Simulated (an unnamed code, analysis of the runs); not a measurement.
# Scatterers in a Hf chain started as a strip of triangles, part 4 of 5

Which defect blocks the current most, and in which spin?

unnamed code; DFT LDA, plane waves, PAW; relaxation of a chain's period (the session's first sound run).

So far. Step 3 (The perfect wire): At the computed energy nearest the Fermi level there are 3 channels a spin, and the thermal average gives 3.38 G₀. Step 5 (Relaxation of the scattering region, 19 atoms, cutoff …): The largest force component on a free atom ends at 0.016 eV/Å, under the limit of 0.03. O ends nearest to Hf at 2.00 Å, Hf at 2.02 Å and Hf at 2.04 Å. 4 atoms of the wire itself, hydrogen apart, moved by over 0.45 Å, up to 1.23 Å.

### 6. Transmission between the leads, 19 atoms, cutoff 420 eV, defect O placed at the side, top site

This step: DFT LDA, plane waves, PAW; transmission of a junction in a chain (unnamed code).

The cell is now read as a scatterer between two semi-infinite leads, named by two sites one period apart. The scattering states in its self-consistent potential are matched to the leads' states at each energy. One point across is taken, as for a wire in vacuum.

Input file input.yaml:

```yaml
crystal:
  lattice:
    - [9.0, 0.0, 0.0]
    - [0.0, 7.5, 0.0]
    - [0.0, 0.0, 24.9808902433]
  atoms:
    - { symbol: Hf, position: [0.374878189, 0.5, -1.0e-10] }
    - { symbol: Hf, position: [0.625121811, 0.5, 0.0555555559] }
    - { symbol: Hf, position: [0.374878189, 0.5, 0.1111111109] }
    - { symbol: Hf, position: [0.625121811, 0.5, 0.1666666669] }
    - { symbol: Hf, position: [0.374878189, 0.5, 0.2222222219] }
    - { symbol: Hf, position: [0.625121811, 0.5, 0.2777777779] }
    - { symbol: Hf, position: [0.3976981459, 0.5748675746, 0.3404962987] }
    - { symbol: Hf, position: [0.6645207567, 0.5962607119, 0.3852730024] }
    - { symbol: Hf, position: [0.4075718172, 0.6559728623, 0.4531106353] }
    - { symbol: Hf, position: [0.6382831946, 0.4675474879, 0.5021337189] }
    - { symbol: Hf, position: [0.3776180574, 0.4763432839, 0.5534632132] }
    - { symbol: Hf, position: [0.610847339, 0.3854807158, 0.6140683426] }
    - { symbol: Hf, position: [0.374878189, 0.5, 0.6666666669] }
    - { symbol: Hf, position: [0.625121811, 0.5, 0.7222222219] }
    - { symbol: Hf, position: [0.374878189, 0.5, 0.7777777779] }
    - { symbol: Hf, position: [0.625121811, 0.5, 0.8333333329] }
    - { symbol: Hf, position: [0.374878189, 0.5, 0.8888888889] }
    - { symbol: Hf, position: [0.625121811, 0.5, 0.9444444444] }
    - { symbol: O, position: [0.6268182657, 0.6969992583, 0.4599650907] }
kpoints:
  mp_grid: { grid: [1, 1, 5] }
scf:
  occupations: { method: fermi_dirac, width: 0.05 }
hamiltonian:
  xc: lda
output:
  transmission:
    e_range: [-2, 2]
    de: 0.035
    kmesh: [1, 1]
    reduced_basis: true
    leads: [[16, 0]]
  dos: { projected: true, e_range: [-4, 3] }
  write_potential: true
  write_density: true
  volumetric_format: npy
```

Launch:

```bash
$ dft run input.yaml --threads 4 --pin off --max-ram 8192MiB --backend cpu --events-out ev --progress --plain --runs-dir out
```

Numbers of over 12 decimals in the logs are rounded to 6 here.

The log of the run:

```text
[...]
Crystal: 19 atoms, lattice volume = 1686.210 Å³
Basis set: ecut = 420 eV, 32973 PW (Γ)
Bands: 285, of which v1, the nominal top of the filled ones, is band 237 counted from 1 (236 counted from 0)
Symmetry: 1 space group operations
[...]
k-points: 3 of 5 (time reversal used)
[...]
SCF iter   1: F=—  HF=-279088.360880 eV  |F-HF|=—  |Δ(HF+E_count)|=         —  Δρ=8.40e-3  dr2=1.01e1  ethr=1.77e-3  ⟨swp⟩=6.7  Hψ=3190  notcnv=0  defer=27
[...]
SCF iter  12: F=-279087.578472 eV  HF=-279087.578472 eV  |F-HF|=2.47e-8  |Δ(HF+E_count)|=   2.87e-8  Δρ=9.48e-7  dr2=4.39e-8  ethr=2.11e-11  ⟨swp⟩=16.0  Hψ=3191  notcnv=0
SCF 1 converged in 12 iterations: F = -279087.578472 eV  dr2 = 4.39e-8
[...]
transmission: 32 of 192 steps passed
transmission: 64 of 192 steps passed
[...]
transmission: 192 of 192 steps passed
SCF converged after 12 iterations
Free energy (F): -279087.578472 eV
[...]
Internal energy: -279087.337457 eV  (E = F + TS)
E sigma→0 (E₀):  -279087.457964 eV
Entropy (-TS):   -0.241016 eV (-12.685 meV/atom)
Fermi energy:    1.960743 eV
[...]
--- Band table (eV) ---
  k-point 0: bands = [... 233 lower, 1.7438, 1.7781, 1.8918, 1.9286, 2.0139, 2.0226, 2.1794, 2.2444, ... 44 higher]
  k-point 1: bands = [... 233 lower, 1.7378, 1.7884, 1.8899, 1.9104, 1.9794, 2.0800, 2.1701, 2.2689, ... 44 higher]
  k-point 2: bands = [... 233 lower, 1.7867, 1.8407, 1.8790, 1.9013, 1.9608, 2.1284, 2.1640, 2.2653, ... 44 higher]
--- Transmission ---
  basis      : 595 plane waves across, 32 finite elements along
  points     : 1, standing for a mesh of 1 x 1
  unconverged: the k-mesh may be too coarse, since an axis without vacuum has one point: set a kmesh with more there, and mesh_tolerance
[...]
crystal 0  : Hf2, at the sites [16, 0], period 2.7757 Å, over 16.65 Å; its Hamiltonian steps by up to 9.5 meV
[...]
filled         : 7.8 meV over the level at which it is neutral
    channels       : 3.000000e0 a spin
[...]
junction   : crystal 0 to crystal 0, 0.69 to 22.90 Å
    transmission   : 1.516275e0 a spin
    error estimate : 2.187959e-4 a spin from the reduction of the transverse basis, at the most 1.514644e-2 at 0.590000 eV
    conductance    : 1.7044e14 S/m² at 300 K (1.6938e14 on every other energy)
    error estimate : 0.6 % from the energy spacing and 0.5 % from band edges of the leads and from resonances (wavevectors taken as independent; lower de), 0.1 % from the reduction of the transverse basis, 1.8 % from the steps of its leads' Hamiltonians or their offsets (lay more layers), 0.4 % from the distance to neutral
    resistance     : 3.3050e-3 Ω µm² beyond half of each lead's own
```

Wall time 4.8 min (4 threads of Arm Neoverse V2, shared host); peak memory 5.7 GiB; 13 min of CPU time.

This step gave:

```yaml
energy_at_zero_smearing: -279087.4580 eV
transmission_at_the_energy_nearest_the_fermi_level_one_spin: 1.516
step_of_the_lead_s_hamiltonian: 9.5 meV
conductance_of_the_junction: 1.485 G₀
```

Transmission, one spin against energy, zero at the Fermi level:

```csv
energy (eV),"transmission, one spin"
-2.00,1.08
-1.90,1.13
-1.79,1.19
-1.69,1.27
-1.58,1.36
-1.48,1.64
-1.37,1.56
-1.23,1.17
-1.12,0.837
-1.02,1.01
-0.92,1.42
-0.81,1.46
-0.70,1.27
-0.60,0.761
-0.49,0.689
-0.39,0.912
-0.28,1.17
-0.18,1.48
-0.07,1.45
-0.01,1.52
0.07,1.49
0.17,1.32
0.28,1.26
0.38,1.45
0.48,2.46
0.56,2.56
0.59,1.89
0.62,2.67
0.69,2.49
0.80,2.25
0.91,2.23
1.01,2.36
1.04,2.38
1.11,2.33
1.22,2.29
1.29,2.48
1.36,2.10
1.43,2.39
1.47,2.39
1.57,1.95
1.68,2.20
1.78,2.09
1.89,2.52
1.99,3.01
```

Table of open channels of the lead, one spin by energy, zero at the Fermi level:

```csv
energy (eV),"open channels of the lead, one spin"
-2.00,2
-1.90,2
-1.79,2
-1.69,2
-1.58,2
-1.48,4
-1.37,4
-1.23,4
-1.12,2
-1.02,2
-0.92,2
-0.81,4
-0.70,4
-0.60,2
-0.49,3
-0.39,5
-0.28,3
-0.18,4
-0.07,4
-0.01,3
0.07,3
0.17,3
0.28,3
0.38,5
0.48,5
0.59,5
0.69,5
0.80,4
0.91,4
1.01,4
1.11,4
1.22,4
1.36,6
1.47,7
1.57,5
1.68,4
1.78,4
1.89,6
1.99,8
```

Projected DOS an atom over height of the atomic layer and energy from the Fermi level.  broadened by a Gaussian of 0.15 eV, since few k-points sample the long cell.

Values in states/eV, 12 rows by 16 columns, each cell a mean:
```
1.68 1.57 1.68 1.83 1.58 1.77 1.50 2.25 1.63 1.64 1.88 1.65 1.63 1.67 1.60 1.73
1.23 1.09 1.18 1.28 1.20 1.41 1.35 1.76 1.53 1.37 1.26 1.16 1.20 1.23 1.15 1.18
1.16 1.19 1.28 1.28 1.49 1.82 1.11 1.74 1.54 1.55 1.34 1.38 1.19 1.14 1.27 1.20
1.95 1.88 1.71 1.70 1.58 1.30 0.74 0.86 1.55 1.64 1.62 1.70 1.78 1.87 1.90 1.94
2.40 2.58 2.65 2.59 2.56 2.15 1.12 1.36 2.25 2.25 2.31 2.43 2.54 2.51 2.43 2.38
1.28 1.22 1.29 1.48 1.70 1.71 1.06 1.62 1.68 1.64 1.56 1.39 1.26 1.26 1.31 1.31
1.34 1.31 1.27 1.17 1.12 1.06 0.67 1.23 1.36 1.37 1.41 1.40 1.40 1.32 1.28 1.34
0.31 0.27 0.34 0.46 0.47 0.46 0.28 0.54 0.54 0.48 0.40 0.30 0.31 0.40 0.38 0.32
0.35 0.52 0.51 0.51 0.44 0.32 0.21 0.33 0.42 0.55 0.53 0.51 0.39 0.27 0.32 0.30
0.52 0.46 0.37 0.29 0.33 0.25 0.17 0.21 0.30 0.32 0.35 0.47 0.51 0.53 0.48 0.54
0.18 0.15 0.18 0.22 0.31 0.25 0.18 0.21 0.30 0.20 0.16 0.16 0.20 0.24 0.25 0.23
0.26 0.33 0.40 0.43 0.44 0.30 0.21 0.26 0.46 0.39 0.35 0.25 0.19 0.16 0.17 0.19
```
Columns: height of the atomic layer (Å) from 1.39 to 25.0 (not evenly spaced); rows upwards: energy from the Fermi level (eV) from -3.98 to 1.47.

By hand: the program gives 1.7044 × 10^14 S/m² over the cell's cross-section of 67.50 Å² = 6.750 × 10^-19 m², so one cell conducts 1.150 × 10^-4 S. Divided by G0 = 2e²/h = 7.748 × 10^-5 S this is 1.48 G0, a resistance of 8.69 kΩ.

The conductance is 1.48 G₀, with 3 channels a spin open in the lead. The lead's Hamiltonian steps by 9.5 meV, which the program lets pass, though it counts in the error estimate.

### 7. Conductance and thermopower from T(E), 19 atoms

This step: Landauer integrals over the computed T(E), interpolated linearly between its energies (analysis of the runs above).

Conductance and thermopower are moments of T(E) over the thermal window; sliding the window along E stands for a gate that leaves T(E) rigid.

Numbers from this step:

| Item | Value |
| --- | --- |
| conductance at 300 K, interpolated from T(E) | 1.492 G₀ |
| thermopower at 300 K | -1.478 μV/K |
| Lorenz number over L0 | 0.9743 |

T(E) held rigid; rough near sharp steps of T(E). The conductance at 300 K by shift of the leads' level:

shift of the leads' level (eV), conductance at 300 K (G₀) and a bar from the least value:
```
     -1.6       1.35 ##########
     -1.4       1.55 ##############
     -1.2       1.07 ####
     -1.0       1.09 #####
     -0.8       1.40 ###########
     -0.6       0.90 #
     -0.4       0.85 
     -0.2       1.44 ############
      0.0       1.49 #############
      0.2       1.29 #########
      0.4       1.84 ###################
      0.6       2.37 ##############################
      0.8       2.20 ###########################
      1.0       2.33 #############################
      1.2       2.19 ##########################
      1.4       2.18 ##########################
      1.6       1.96 ######################
```

T(E) held rigid; rough near sharp steps of T(E). Table of thermopower at 300 K by shift of the leads' level:

```csv
shift of the leads' level (eV),thermopower at 300 K (μV/K)
-1.65,-4.84
-1.55,-6.94
-1.45,-2.56
-1.40,2.01
-1.30,15.1
-1.20,18.9
-1.10,-2.46
-1.05,-13.7
-0.95,-16.5
-0.85,-1.67
-0.75,5.76
-0.65,27.2
-0.60,40.4
-0.50,0.422
-0.40,-27.8
-0.30,-21.1
-0.20,-6.77
-0.15,-0.999
-0.05,-1.73
0.05,3.19
0.15,7.50
0.20,4.14
0.30,-13.0
0.40,-29.0
0.50,-5.49
0.60,-3.22
0.65,1.38
0.75,2.62
0.85,-1.22
0.95,-2.97
1.05,0.471
1.10,3.87
1.20,0.937
1.30,-1.07
1.40,-1.01
1.45,3.74
1.55,3.60
1.65,-8.73
```

The two levels move by half the bias each and T(E) is held rigid. Table of current from the zero-bias T(E) by bias:

```csv
bias (V),current from the zero-bias T(E) (μA)
0.000,0
0.100,11.5
0.200,22.8
0.300,33.9
0.400,44.6
0.500,55.0
0.600,64.9
0.700,74.6
0.800,84.6
0.900,95.5
1.000,107
1.100,119
1.200,131
1.300,144
1.400,159
1.500,172
1.600,186
1.700,200
1.800,214
1.900,228
2.000,241
```

By hand, Mott's formula: S = −(π²k²T/3e) d ln T/dE, and π²k²T/3e = 7.33 μV/K × eV at 300 K. The computed T is 1.45 at -0.075 eV and 1.49 at +0.065 eV, so d ln T/dE ≈ 0.223 per eV and S ≈ -1.64 μV/K, against -1.48 from the integrals.

The thermopower is -1.48 μV/K. The Lorenz ratio is 0.97, where the Wiedemann-Franz law gives 1. Moving the level by up to 0.1 eV either way gives -1.7 to 6.8 μV/K.

### 8. Relaxation of the scattering region, 18 atoms, cutoff 500 eV, defect one Hf replaced by Tc

This step: DFT LDA, plane waves, PAW; relaxation of a junction in a chain, ends held (unnamed code).

System of this step: Hf chain started as a strip of triangles, one Hf replaced by Tc. The cell holds 18 atoms: 17 Hf and 1 Tc. Its edges and angles: a = 9.000 Å, b = 7.500 Å, c = 24.981 Å, α = 90.0°, β = 90.0°, γ = 90.0°. Regions: held atoms, 12 atoms (12 Hf); free atoms, 6 atoms (5 Hf and 1 Tc). Vacuum lies along a and b. The structure's axis is c.

6 atoms at the defect are free to relax, while 12 stay where the perfect chain has them, so that the ends still repeat as a lead.

Input file input.yaml:

```yaml
crystal:
  lattice:
    - [9.0, 0.0, 0.0]
    - [0.0, 7.5, 0.0]
    - [0.0, 0.0, 24.9808902433]
  atoms:
    - { symbol: Hf, position: [0.374878189, 0.5, 0.0] }
    - { symbol: Hf, position: [0.625121811, 0.5, 0.055555556] }
    - { symbol: Hf, position: [0.374878189, 0.5, 0.111111111] }
    - { symbol: Hf, position: [0.625121811, 0.5, 0.166666667] }
    - { symbol: Hf, position: [0.374878189, 0.5, 0.222222222] }
    - { symbol: Hf, position: [0.625121811, 0.5, 0.277777778] }
    - { symbol: Hf, position: [0.374878189, 0.5, 0.333333333] }
    - { symbol: Hf, position: [0.625121811, 0.5, 0.388888889] }
    - { symbol: Tc, position: [0.374878189, 0.5, 0.444444444], spin: 2.0 }
    - { symbol: Hf, position: [0.625121811, 0.5, 0.5] }
    - { symbol: Hf, position: [0.374878189, 0.5, 0.555555556] }
    - { symbol: Hf, position: [0.625121811, 0.5, 0.611111111] }
    - { symbol: Hf, position: [0.374878189, 0.5, 0.666666667] }
    - { symbol: Hf, position: [0.625121811, 0.5, 0.722222222] }
    - { symbol: Hf, position: [0.374878189, 0.5, 0.777777778] }
    - { symbol: Hf, position: [0.625121811, 0.5, 0.833333333] }
    - { symbol: Hf, position: [0.374878189, 0.5, 0.888888889] }
    - { symbol: Hf, position: [0.625121811, 0.5, 0.944444444] }
magnetization:
  spin_polarized: true
kpoints:
  mp_grid: { grid: [1, 1, 3] }
scf:
  occupations: { method: fermi_dirac, width: 0.05 }
hamiltonian:
  xc: lda
relax:
  constraints: [{ sites: [0, 1, 2, 3, 4, 5, 12, 13, 14, 15, 16, 17] }]
  f_tol: 0.03
  max_steps: 40
```

The log of the run:

```text
[...]
Crystal: 18 atoms, lattice volume = 1686.210 Å³
Basis set: ecut = 500 eV, 42873 PW (Γ)
Bands: 276, of which v1, the nominal top of the filled ones, is band 229 counted from 1 (228 counted from 0)
Symmetry: 2 space group operations
k-points: 2 of 3 (time reversal used)
[...]
Starting moments: Σ|m| = 2 μB on 1 of 18 sites
[...]
SCF iter   1: F=—  HF=-268362.828559 eV  |F-HF|=—  |Δ(HF+E_count)|=         —  Δρ=2.10e-2 (↑2.00e-2 ↓2.10e-2)  dr2=1.16e2  dr2_m=1.48e-1  M=1.397 μB ∫|m|=2.094 μB  β_m=0.30  ethr=3.10e-3  ⟨swp⟩=7.2  Hψ=3689  notcnv=0  defer=22
[...]
SCF iter  15: F=-268333.790729 eV  HF=-268333.790729 eV  |F-HF|=6.29e-9  |Δ(HF+E_count)|=   4.51e-7  Δρ=1.84e-6 (↑1.84e-6 ↓1.73e-6)  dr2=6.93e-8  dr2_m=4.21e-8  M=0.004 μB ∫|m|=0.005 μB  ethr=1.07e-10  ⟨swp⟩=3.0  Hψ=2076  notcnv=0
[...]
SCF 1 converged in 15 iterations: F = -268333.790729 eV  dr2 = 6.93e-8
[...]
relax step   1: F+E_penalty+E_count = -268333.79072902 eV  Δ(F+E_penalty+E_count) = +0.000e0 eV  max|allowed force component| = 3.641e0 eV/Å  Δτ_max = 0.0000 Å  (15 SCF iters, dr2 threshold 2.25e-5 eV, accepted)
[...]
SCF iter   8: F=-268334.509285 eV  HF=-268334.509292 eV  |F-HF|=6.05e-6  |Δ(HF+E_count)|=   4.68e-7  Δρ=8.44e-6 (↑8.44e-6 ↓7.14e-6)  dr2=8.12e-6  dr2_m=1.59e-7  M=-0.000 μB ∫|m|=0.003 μB  ethr=8.78e-9  ⟨swp⟩=1.5  Hψ=3066  notcnv=0
[...]
SCF 2 converged in 8 iterations: F = -268334.509285 eV  dr2 = 8.12e-6
[...]
relax step   2: F+E_penalty+E_count = -268334.50928547 eV  Δ(F+E_penalty+E_count) = -7.186e-1 eV  max|allowed force component| = 7.450e-1 eV/Å  Δτ_max = 0.1949 Å  (8 SCF iters, dr2 threshold 1.00e-4 eV, accepted)
[...]
SCF iter   8: F=-268334.663325 eV  HF=-268334.663329 eV  |F-HF|=4.28e-6  |Δ(HF+E_count)|=   4.21e-6  Δρ=6.80e-6 (↑6.80e-6 ↓4.79e-6)  dr2=4.67e-6  dr2_m=7.73e-8  M=-0.001 μB ∫|m|=0.002 μB  ethr=6.37e-9  ⟨swp⟩=2.0  Hψ=3570  notcnv=0
[...]
SCF 3 converged in 8 iterations: F = -268334.663325 eV  dr2 = 4.67e-6
[...]
relax step   3: F+E_penalty+E_count = -268334.66332474 eV  Δ(F+E_penalty+E_count) = -1.540e-1 eV  max|allowed force component| = 3.497e-1 eV/Å  Δτ_max = 0.1947 Å  (8 SCF iters, dr2 threshold 3.47e-5 eV, accepted)
[...]
relax step   4: F+E_penalty+E_count = -268334.73986374 eV  Δ(F+E_penalty+E_count) = -7.654e-2 eV  max|allowed force component| = 1.495e-1 eV/Å  Δτ_max = 0.2000 Å  (9 SCF iters, dr2 threshold 7.64e-6 eV, accepted)
[...]
relax step   5: F+E_penalty+E_count = -268334.75975085 eV  Δ(F+E_penalty+E_count) = -1.989e-2 eV  max|allowed force component| = 4.058e-2 eV/Å  Δτ_max = 0.1563 Å  (10 SCF iters, dr2 threshold 4.09e-6 eV, accepted)
SCF iter   1: F=—  HF=-268334.759373 eV  |F-HF|=—  |Δ(HF+E_count)|=         —  Δρ=1.19e-4 (↑1.19e-4 ↓1.18e-4)  dr2=3.68e-3  dr2_m=6.27e-6  M=-0.001 μB ∫|m|=0.001 μB  β_m=0.65  ethr=8.08e-6  ⟨swp⟩=2.0  Hψ=1554  notcnv=0  defer=70
[...]
SCF iter   8: F=-268334.760093 eV  HF=-268334.760093 eV  |F-HF|=1.05e-8  |Δ(HF+E_count)|=   2.56e-9  Δρ=3.15e-7 (↑3.12e-7 ↓3.15e-7)  dr2=1.56e-8  dr2_m=1.45e-11  M=-0.000 μB ∫|m|=0.000 μB  ethr=2.19e-11  ⟨swp⟩=3.0  Hψ=2956  notcnv=0
[...]
SCF 6 converged in 8 iterations: F = -268334.760093 eV  dr2 = 1.56e-8
relax step   6: F+E_penalty+E_count = -268334.76009279 eV  Δ(F+E_penalty+E_count) = -3.419e-4 eV  max|allowed force component| = 1.131e-2 eV/Å  Δτ_max = 0.0074 Å  (8 SCF iters, accepted)
[...]
SCF converged after 8 iterations
Magnetization: -0.0001 μB (228.5000 up, 228.5000 down)
Absolute magnetization: 0.0001 μB (∫|ρ↑−ρ↓|, with the PAW one-centre terms)
[...]
Per-site moments (μB) at R_I (Å): [(-1.7258519744788221e-6, 1.091250), (-1.796078017349396e-6, 1.091250), (-3.11901102051525e-6, 1.091250), (-2.4547281655572214e-6, 1.091250), (-2.707179415861813e-6, 1.091250), (-1.5498525840411276e-6, 1.091250), (-1.2043890987477752e-6, 1.093472), (-3.8904630929117394e-7, 0.971718), (-7.545707866201882e-7, 0.971718), (-5.157474812434738e-7, 0.973470), (-1.5343024334355957e-6, 1.094956), (-1.5906061074078518e-6, 1.085926), (-2.733805881613603e-6, 1.085926), (-2.359842248390496e-6, 1.091250), (-2.950705007879014e-6, 1.091250), (-1.6365077743401457e-6, 1.091250), (-1.7379819337586513e-6, 1.091250), (-1.3488881145126876e-6, 1.091250)]
Free energy (F): -268334.760093 eV
[...]
Internal energy: -268334.483341 eV  (E = F + TS)
E sigma→0 (E₀):  -268334.621717 eV
Entropy (-TS):   -0.276752 eV (-15.375 meV/atom)
Fermi energy:    1.779236 eV
[...]
--- Forces (eV/Å), atoms counted from 1 ---
  atom   1  Hf    -0.02466676     0.00000000     0.06530971
  atom   2  Hf    -0.02293198     0.00000000    -0.01308170
  atom   3  Hf     0.03443857     0.00000000     0.00674251
  atom   4  Hf    -0.00938037     0.00000000     0.15693920
  atom   5  Hf     0.04205139     0.00000000     0.50705779
  atom   6  Hf    -0.02141550     0.00000000    -0.32652263
  atom   7  Hf     0.01131182     0.00000000    -0.00141896
  atom   8  Hf    -0.00671704     0.00000000     0.00232027
  atom   9  Tc    -0.00637791     0.00000000    -0.00542543
  atom  10  Hf     0.00866339     0.00000000     0.00079680
  atom  11  Hf     0.00267401     0.00000000    -0.00202778
  atom  12  Hf    -0.00659711     0.00000000    -0.00277620
  atom  13  Hf     0.00875979     0.00000000    -0.40410284
  atom  14  Hf    -0.03628432     0.00000000     0.03696586
  atom  15  Hf     0.03332368     0.00000000     0.01977050
  atom  16  Hf    -0.01141183     0.00000000     0.02647627
  atom  17  Hf    -0.03306728     0.00000000    -0.06521621
  atom  18  Hf     0.03755982     0.00000000    -0.00180627
  max |Σ_I F_I| component: 6.76e-5 eV/Å
--- Band table (eV) ---
  k-point 0 ↑: bands = [... 225 lower, 1.5770, 1.5821, 1.5950, 1.7181, 1.7377, 1.8587, 2.0538, 2.2146, ... 43 higher]
  k-point 1 ↑: bands = [... 225 lower, 1.6206, 1.7364, 1.7805, 1.7995, 1.8091, 1.9193, 2.0335, 2.0705, ... 43 higher]
  k-point 0 ↓: bands = [... 225 lower, 1.5770, 1.5821, 1.5950, 1.7181, 1.7377, 1.8587, 2.0538, 2.2146, ... 43 higher]
  k-point 1 ↓: bands = [... 225 lower, 1.6206, 1.7364, 1.7805, 1.7995, 1.8091, 1.9193, 2.0335, 2.0705, ... 43 higher]
--- Relaxed structure (6 steps of the walk, 6 accepted, 0 SCFs on fresh bases) ---
  F+E_penalty+E_count = -268334.76009279 eV   max|allowed force component| = 1.131e-2 eV/Å
  atoms:
    - { symbol: Hf, position: [0.374878189, 0.5, -5.555553914281407e-11] }
    - { symbol: Hf, position: [0.625121811, 0.5, 0.055556] }
    - { symbol: Hf, position: [0.374878189, 0.5, 0.111111] }
    - { symbol: Hf, position: [0.625121811, 0.5, 0.166667] }
    - { symbol: Hf, position: [0.374878189, 0.5, 0.222222] }
    - { symbol: Hf, position: [0.625121811, 0.5, 0.277778] }
    - { symbol: Hf, position: [0.390356, 0.5, 0.341860] }
    - { symbol: Hf, position: [0.665099, 0.5, 0.387660] }
    - { symbol: Tc, position: [0.457719, 0.5, 0.445194] }
    - { symbol: Hf, position: [0.665658, 0.5, 0.502745] }
    - { symbol: Hf, position: [0.392388, 0.5, 0.548813] }
    - { symbol: Hf, position: [0.627354, 0.5, 0.613454] }
    - { symbol: Hf, position: [0.374878189, 0.5, 0.666667] }
    - { symbol: Hf, position: [0.625121811, 0.5, 0.722222] }
    - { symbol: Hf, position: [0.374878189, 0.5, 0.777778] }
    - { symbol: Hf, position: [0.625121811, 0.5, 0.833333] }
    - { symbol: Hf, position: [0.374878189, 0.5, 0.888889] }
    - { symbol: Hf, position: [0.625121811, 0.5, 0.944444] }
```

It took 8.1 min on 4 threads; peak memory 5.8 GiB; 32 min of CPU time.

Relaxation path:

```csv
step,energy less that of the first step (eV),largest force component (eV/Å)
1,0.0000,3.6415
2,-0.7186,0.7450
3,-0.8726,0.3497
4,-0.9491,0.1495
5,-0.9690,0.0406
6,-0.9694,0.0113
```

The atoms that moved most (Å):

```csv
atom,dx,dy,dz,length
Tc9,0.746,0.000,0.019,0.746
Hf10,0.365,0.000,0.069,0.371
Hf8,0.360,0.000,-0.031,0.361
Hf7,0.139,0.000,0.213,0.255
Hf11,0.158,0.000,-0.168,0.231
Hf12,0.020,0.000,0.059,0.062
```

Numbers from this step:

- energy at zero smearing: -268334.6217 eV

The largest force component on a free atom ends at 0.011 eV/Å, under the limit of 0.03. Tc ends nearest to Hf at 2.36 Å, Hf at 2.36 Å, Hf at 2.65 Å and Hf at 2.65 Å.

[end of part 4 of 5]

[Logs are printed without paths, hosts, clocks, repeated set-up lines and the standing remarks that a program may print on its own settings, such as how far it seeks lower states.]

[Hosts, paths, dates, database ids (printed as entryN), source tags and the programs' standing remarks are cut or masked in the printed files.]
